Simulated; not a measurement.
## V2CO2 monolayer: from the cell to its phonons

The cell holds 5 atoms: 1 C, 2 V and 2 O. Cell: a = 2.865 Å, b = 2.865 Å, c = 32.600 Å, α = 90.0°, β = 90.0°, γ = 120.0°. Vacuum lies along c.

```xyz
5
Lattice="2.8646 0.0000 0.0000 -1.4323 2.4808 0.0000 0.0000 0.0000 32.6000" Properties=species:S:1:pos:R:3
C     0.0000    0.0000   10.0000
V     0.0000    1.6539   11.1782
V     1.4323    0.8269    8.8218
O     1.4323    0.8269   12.1902
O     0.0000    1.6539    7.8098
```

```yaml
method: DFT PBEsol, scalar-relativistic, plane waves, PAW; PAW set soft_1
program: unnamed code
settings_of_one_run: cutoff 420 eV, 20×20×1 k-mesh, 4×4×1 q-mesh, Methfessel-Paxton occupations, smearing width 0.2 eV, PAW set soft 1
cost: 4 runs, 36 min in all on 4 threads of Arm Neoverse V1, shared host (the runs of this entry)
notes: This run has no spin polarisation, although V can carry a moment. Values taken over the cell’s volume include its vacuum. The program’s warnings: symmetry narrowed by fft grid and vibrations at or below zero. With no gap, or one that is small against the smearing, the frequencies hang on the k mesh and the smearing, most of all near Kohn anomalies. The phonon runs are without spin polarisation, although V often carries a moment. In a sheet or slab the interpolated bending branch near Γ is rough, since the rotational sum rule isn’t imposed. The PAW files were made for PBE and serve the other functionals too. The starting cell was built on a prototype and not taken from a measurement. These are harmonic frequencies at zero temperature: anharmonic shifts, linewidths and thermal expansion are left out.
space_group_after_relaxation_within_0p01_a: P-3m1
area_per_atom: 1.42 Å²
electronic_character: no gap on this mesh
highest_optical_mode_at_the_zone_centre_no_lo_to_term: 760 cm⁻¹
lowest_optical_zone_centre_mode: 106 cm⁻¹
lowest_mode_on_the_q_mesh_acoustic_modes_at_gamma_apart: 71.3 cm⁻¹
highest_frequency_on_the_path_or_at_a_solved_wavevector: 765 cm⁻¹
imaginary_modes_on_the_4x4x1_q_mesh: none
```

No mode is imaginary at the 4 irreducible wavevectors solved, but between them the interpolated path dips to 19.8i cm⁻¹, so stability is not settled. The optical modes at Γ span 106 to 760 cm⁻¹.

[Logs are printed without paths, hosts, clocks, repeated set-up lines and the standing remarks that a program may print on its own settings, such as how far it seeks lower states.]

[Hosts, paths, dates, database ids (printed as entryN), source tags and the programs' standing remarks are cut or masked in the printed files.]
